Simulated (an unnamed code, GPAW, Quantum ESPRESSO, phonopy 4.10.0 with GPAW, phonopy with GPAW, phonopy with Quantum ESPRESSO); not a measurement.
# LiSc (Pm-3m): modes at Γ in several programs, part 2 of 2

Wanted: relaxed cell and Γ modes of LiSc (Pm-3m), from more than one program.

Quantum ESPRESSO 7.5; DFT LDA, plane waves, GBRV ultrasoft pseudopotentials (first level; the others are named where they enter).

So far. Step 5 (From forces to phonons, Quantum ESPRESSO LDA (own cell)): The lowest optical mode at Γ lies at 371 cm⁻¹. Step 6 (Displaced cells, GPAW LDA): The largest force component is 0.061 eV/Å.

The structure was built from a prototype and need not be the compound's stable phase.

## Step 7: Force constants by phonopy, GPAW LDA

Level of this step: DFT LDA, scalar-relativistic, plane waves, GPAW PAW setups (phonopy 4.10.0 with GPAW).

Contents of phonons.py:

```python
import numpy as np
import phonopy

ph = phonopy.load('phonopy_disp.yaml', produce_fc=False, is_nac=False)
f = np.load('forces.npy')
ph.forces = f - f.mean(axis=1, keepdims=True)
ph.produce_force_constants()
ph.symmetrize_force_constants()
ph.run_qpoints([[0, 0, 0]])
print('THz', np.round(ph.qpoints.frequencies[0], 3))
ph.set_irreps([0, 0, 0], degeneracy_tolerance=0.05)
ph.show_irreps()
```

On the command line:

```bash
$ python phonons.py
```

The program printed:

```text
THz [-0.     0.     0.    11.166 11.166 11.166]

-------------------------------
  Irreducible representations
-------------------------------
q-point: [0. 0. 0.]
Point group: m-3m
Point group at q-point: m-3m

Original rotation matrices:

     1         2         3         4         5         6
 --------  --------  --------  --------  --------  --------
  1  0  0  -1  0  0   0 -1  0   0  1  0  -1  0  0   1  0  0
  0  1  0   0 -1  0   1  0  0  -1  0  0   0 -1  0   0  1  0
  0  0  1   0  0 -1   0  0  1   0  0 -1   0  0  1   0  0 -1

     7         8         9        10        11        12
 --------  --------  --------  --------  --------  --------
  0  1  0   0 -1  0   1  0  0  -1  0  0   0 -1  0   0  1  0
 -1  0  0   1  0  0   0 -1  0   0  1  0  -1  0  0   1  0  0
  0  0  1   0  0 -1   0  0 -1   0  0  1   0  0 -1   0  0  1

    13        14        15        16        17        18
 --------  --------  --------  --------  --------  --------
 -1  0  0   1  0  0   0  1  0   0 -1  0   0  0  1   0  0 -1
  0  1  0   0 -1  0   1  0  0  -1  0  0   1  0  0  -1  0  0
  0  0 -1   0  0  1   0  0 -1   0  0  1   0  1  0   0 -1  0

    19        20        21        22        23        24
 --------  --------  --------  --------  --------  --------
  0  0  1   0  0 -1   0  0  1   0  0 -1   0  0  1   0  0 -1
  0 -1  0   0  1  0  -1  0  0   1  0  0   0  1  0   0 -1  0
  1  0  0  -1  0  0   0 -1  0   0  1  0  -1  0  0   1  0  0

    25        26        27        28        29        30
 --------  --------  --------  --------  --------  --------
  0  0 -1   0  0  1   0  0 -1   0  0  1   0  0 -1   0  0  1
  1  0  0  -1  0  0   0 -1  0   0  1  0  -1  0  0   1  0  0
  0 -1  0   0  1  0  -1  0  0   1  0  0   0  1  0   0 -1  0

    31        32        33        34        35        36
 --------  --------  --------  --------  --------  --------
  0  0 -1   0  0  1   0  1  0   0 -1  0   1  0  0  -1  0  0
[...]
37        38        39        40        41        42
 --------  --------  --------  --------  --------  --------
[...]
43        44        45        46        47        48
 --------  --------  --------  --------  --------  --------
[...]
Transformation matrix:

 1.000  0.000  0.000
 0.000  1.000  0.000
 0.000  0.000  1.000

Rotation matrices after transformation matrix:

     E         i        C4        S4       C4^2       sgh
 --------  --------  --------  --------  --------  --------
[...]
C4        S4       C4^2       sgh       C2        sgd
 --------  --------  --------  --------  --------  --------
[...]
C4^2       sgh       C2        sgd       C3        S6
 --------  --------  --------  --------  --------  --------
[...]
C2        sgd       C3        S6        C4        S4
 --------  --------  --------  --------  --------  --------
[...]
C3        S6        C2        sgd       C3        S6
 --------  --------  --------  --------  --------  --------
[...]
C4        S4        C3        S6        C4        S4
 --------  --------  --------  --------  --------  --------
[...]
0  1  0   0 -1  0   0  0  1   0  0 -1   0  0  1   0  0 -1
  1  0  0  -1  0  0   1  0  0  -1  0  0   0 -1  0   0  1  0

    C3        S6        C2        sgd       C3        S6
 --------  --------  --------  --------  --------  --------
  0 -1  0   0  1  0  -1  0  0   1  0  0   0 -1  0   0  1  0
  0  0  1   0  0 -1   0  0  1   0  0 -1   0  0 -1   0  0  1
 -1  0  0   1  0  0   0  1  0   0 -1  0   1  0  0  -1  0  0

    C2        sgd       C3        S6        C4        S4
 --------  --------  --------  --------  --------  --------
 -1  0  0   1  0  0   0  1  0   0 -1  0   1  0  0  -1  0  0
  0  0 -1   0  0  1   0  0 -1   0  0  1   0  0 -1   0  0  1
  0 -1  0   0  1  0  -1  0  0   1  0  0   0  1  0   0 -1  0

Character table:

  1 (  -0.000): T1u
    ( 3,   0.0) ( 3, 180.0) ( 1,   0.0) ( 1, 180.0) ( 1, 180.0) ( 1,   0.0)
    ( 1,   0.0) ( 1, 180.0) ( 1, 180.0) ( 1,   0.0) ( 1, 180.0) ( 1,   0.0)
    ( 1, 180.0) ( 1,   0.0) ( 1, 180.0) ( 1,   0.0) ( 0,   0.0) ( 0,   0.0)
    ( 1, 180.0) ( 1,   0.0) ( 0,   0.0) ( 0,   0.0) ( 1,   0.0) ( 1, 180.0)
    ( 0,   0.0) ( 0,   0.0) ( 1, 180.0) ( 1,   0.0) ( 0,   0.0) ( 0,   0.0)
    ( 1,   0.0) ( 1, 180.0) ( 0,   0.0) ( 0,   0.0) ( 1,   0.0) ( 1, 180.0)
    ( 0,   0.0) ( 0,   0.0) ( 1, 180.0) ( 1,   0.0) ( 0,   0.0) ( 0,   0.0)
    ( 1, 180.0) ( 1,   0.0) ( 0,   0.0) ( 0,   0.0) ( 1,   0.0) ( 1, 180.0)

  4 (  11.166): T1u
    ( 3,   0.0) ( 3, 180.0) ( 1,   0.0) ( 1, 180.0) ( 1, 180.0) ( 1,   0.0)
    ( 1,   0.0) ( 1, 180.0) ( 1, 180.0) ( 1,   0.0) ( 1, 180.0) ( 1,   0.0)
    ( 1, 180.0) ( 1,   0.0) ( 1, 180.0) ( 1,   0.0) ( 0,   0.0) ( 0,   0.0)
    ( 1, 180.0) ( 1,   0.0) ( 0,   0.0) ( 0,   0.0) ( 1,   0.0) ( 1, 180.0)
    ( 0,   0.0) ( 0,   0.0) ( 1, 180.0) ( 1,   0.0) ( 0,   0.0) ( 0,   0.0)
    ( 1,   0.0) ( 1, 180.0) ( 0,   0.0) ( 0,   0.0) ( 1,   0.0) ( 1, 180.0)
    ( 0,   0.0) ( 0,   0.0) ( 1, 180.0) ( 1,   0.0) ( 0,   0.0) ( 0,   0.0)
    ( 1, 180.0) ( 1,   0.0) ( 0,   0.0) ( 0,   0.0) ( 1,   0.0) ( 1, 180.0)
```

Worked out from the results:

| Item | Value |
| --- | --- |
| highest optical zone-centre mode (no LO-TO term) | 372.5 cm⁻¹ |
| lowest optical zone-centre mode | 372.5 cm⁻¹ |

No LO-TO term; unit eigenvectors of the mass-weighted matrix. The modes at Γ (shares of kinetic energy by element, %):

```csv
mode,frequency (cm⁻¹),symmetry,Sc %,Li %
1,0.0,T1u,87,13
2,0.0,T1u,87,13
3,0.0,T1u,87,13
4,372.5,T1u,13,87
5,372.5,T1u,13,87
6,372.5,T1u,13,87
```

The highest optical mode goes from 370.9 cm⁻¹ in the first level to 372.5 cm⁻¹ in the same cell.

## Step 8: Side by side: Quantum ESPRESSO LDA GBRV ultrasoft 45 (own cell) and GPAW LDA 650

Modes are matched by rank at each shared wavevector, so modes of unlike symmetry can be paired where their order differs.

Numbers from this step:

```yaml
root_mean_square_difference: 1.51 cm⁻¹
largest_difference: 1.51 cm⁻¹
```

Mode numbers are those of the first run; the acoustic modes at Γ are left out. Frequencies side by side, by row:

```
q (reciprocal lattice)  mode  Quantum ESPRESSO LDA GBRV ultrasoft 45 (own cell) (cm⁻¹)  GPAW LDA 650 (cm⁻¹)
                 0 0 0     4                                                     370.9                372.5
                 0 0 0     5                                                     370.9                372.5
                 0 0 0     6                                                     370.9                372.5
```

The largest difference on the solved modes is 1.51 cm⁻¹, 0.41 % of the first level's highest frequency.

## Step 9: Forces on displaced atoms, GPAW LDA dzp

Atomic orbitals (dzp) on a grid make a smaller and less complete basis than plane waves.

This step: DFT LDA, scalar-relativistic, numerical atomic orbitals (dzp), GPAW PAW setups (GPAW 26.7.0).

Contents of forces.py:

```python
import os
import numpy as np
from ase.io import read, write
from gpaw import GPAW, FermiDirac
from glob import glob
from ase.parallel import parprint, world

def calculator(label):
    return GPAW(mode='lcao', basis='dzp', h=0.14, xc='LDA', kpts={'size': (12, 12, 12), 'gamma': True},
                occupations=FermiDirac(0.1), convergence={'density': 1e-7}, maxiter=200, txt=label + '.txt')

forces = []
for name in sorted(glob('POSCAR-*')):
    atoms = read(name, format='vasp')
    atoms.calc = calculator(name.replace('POSCAR', 'disp'))
    forces.append(atoms.get_forces())
    parprint(name, 'energy', round(atoms.get_potential_energy(), 6), 'eV  largest force', round(float(abs(forces[-1]).max()), 5), 'eV/A', flush=True)
if world.rank == 0:
    np.save('forces.npy', np.array(forces))
```

Contents of POSCAR:

```
Sc Li
 1.0000000000000000
     3.3966748999999985    0.0000000000000000    0.0000000000000000
     0.0000000000000000    3.3966748999999985    0.0000000000000000
     0.0000000000000000    0.0000000000000000    3.3966748999999985
 Sc  Li 
   1   1
Direct
  0.5000000000000000  0.5000000000000000  0.5000000000000000
  0.0000000000000000  0.0000000000000000  0.0000000000000000
```

Contents of displace.py:

```python
import phonopy
from phonopy.interface.calculator import read_crystal_structure, write_supercells_with_displacements

cell, info = read_crystal_structure('POSCAR', interface_mode='vasp')
ph = phonopy.Phonopy(cell, supercell_matrix=[1, 1, 1], primitive_matrix='P')
ph.generate_displacements(distance=0.02)
write_supercells_with_displacements('vasp', ph.supercell, ph.supercells_with_displacements)
ph.save('phonopy_disp.yaml')
print(len(ph.supercells_with_displacements), 'displaced supercells of', len(ph.supercell), 'atoms')
```

On the command line:

```bash
$ python displace.py
$ mpirun -n 2 gpaw python forces.py
```

The program printed:

```text
POSCAR-001 energy -6.533 eV  largest force 0.0613 eV/A
```

Hardware: 2 MPI ranks of Arm Neoverse V2, shared host.

The run was cut off at its time limit.

The time allotted to this level ran out, so this level gives no phonons.

## Step 10: The ladder

Results are set side by side.

Optical modes at the zone centre, no LO-TO term. Levels:

| level | volume (Å³/atom) | highest (cm⁻¹) | median (cm⁻¹) | lowest optical (cm⁻¹) | imaginary modes |
| --- | --- | --- | --- | --- | --- |
| Quantum ESPRESSO LDA GBRV ultrasoft 45 (own cell) | 19.59 | 370.9 | 370.9 | 370.9 | 0 |
| GPAW LDA 650 | 19.59 | 372.5 | 372.5 | 372.5 | 0 |

The highest mode spans 370.9 to 372.5 cm⁻¹ over the rows.

## Step 11: Outcome

* space group after relaxation: Pm-3m
* highest and lowest optical mode, Quantum ESPRESSO LDA GBRV ultrasoft 45 (own cell): 371 and 371 cm⁻¹
* highest and lowest optical mode, GPAW LDA 650: 372 and 372 cm⁻¹
* highest optical zone-centre mode (no LO-TO term) (first level): 370.9 cm⁻¹

In words: With Quantum ESPRESSO LDA the optical modes of LiSc at the zone centre lie at 371 cm⁻¹, so it is stable at Γ. In the first level's cell, GPAW LDA 650 misses Quantum ESPRESSO LDA GBRV ultrasoft 45 by 0.41 % of its highest frequency (root mean square). The levels ran on unlike k meshes (12×12×12 and 14×14×14), which enters the differences in a metal. Where modes are paired by rank, a crossing of modes can hide larger changes than these shares show. No phonons were obtained from GPAW LDA dzp. No row of the table has an imaginary mode at the zone centre; other wavevectors were not solved. These are harmonic frequencies at zero temperature: anharmonic shifts and linewidths and thermal expansion are left out. In a metal the frequencies hang on the k mesh and the smearing, most of all near Kohn anomalies. The unnamed code's run uses PAW files made for PBE under another functional. The structure is a hypothetical one, built on a prototype. The electrons are smeared by 0.1 eV in the forces, which acts like an electron temperature; in a metal or semimetal, modes can move by several per cent with it and with the k mesh.

[Host names and launcher messages were left out of these logs when they were recorded.]

[Logs are printed without paths, hosts, clocks, repeated set-up lines and the standing remarks that a program may print on its own settings, such as how far it seeks lower states.]

[Hosts, paths, dates, database ids (printed as entryN), source tags and the programs' standing remarks are cut or masked in the printed files.]
